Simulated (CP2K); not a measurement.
Consider methyl isothiocyanate at its PBE geometry (Å).

```xyz
7

C    -0.9849   -0.0242    0.0047
N     0.3755    0.4082    0.0154
C     1.5442    0.1305   -0.0025
S     3.1094   -0.1098   -0.0221
H    -1.2016   -0.5898   -0.9134
H    -1.6489    0.8479    0.0427
H    -1.1936   -0.6627    0.8752
```

Method: CP2K XAS_TDP, all-electron GAPW, PBEh(45%), aug-cc-pVDZ, TDA, GW2X-corrected core level, no relativity.

Q: Where do the C K-edge lines lie, and how strong are they?

Leading lines: C1 291.03 eV and C3 288.61 eV. The leading line of an atom is its first one with 35 % of the strongest within 2.5 eV of its lowest line over the strength cut. Core ionisation energies at this level: C1 294.25 and C3 294.81 eV.

The first six lines of each atom with a strength over 0.0015:

```tsv
atom	energy (eV)	states	strength, one atom	above the computed threshold
C1 (bonded to N and 3 H)	291.03	1	0.0158	
	291.75	1	0.0157	
	291.86	1	0.0106	
	292.52	1	0.0255	
	292.95	1	0.0038	
	293.04	1	0.0137	
C3 (bonded to N and S)	288.61	1	0.0662	
	289.22	1	0.0653	
	293.49	1	0.0030	
	294.13	1	0.0072	
	296.34	1	0.0022	yes
	296.61	1	0.0033	yes
```

Lines are vertical, at one geometry, with no vibrational structure. GW2X ionisation energies and lines can be off by 1 to 2 eV either way, and a good line position may hide errors that cancel. These values hold no scalar relativity, about 0.1 eV for C 1s. Rydberg lines, and the discretised continuum above threshold, depend on the basis and the box.

Run time: 16 s on 2 threads of Arm Neoverse V2, shared host (CP2K, core-level spectrum, PBEh(45%), all-electron, C2H3NS, 7 atoms, basis aug-cc-pVDZ).

[Banner, clock and machine lines of the logs are left out without a mark of their own.]

[Logs are printed without paths, hosts, clocks, repeated set-up lines and the standing remarks that a program may print on its own settings, such as how far it seeks lower states.]

[Hosts, paths, dates, database ids (printed as entryN), source tags and the programs' standing remarks are cut or masked in the printed files.]
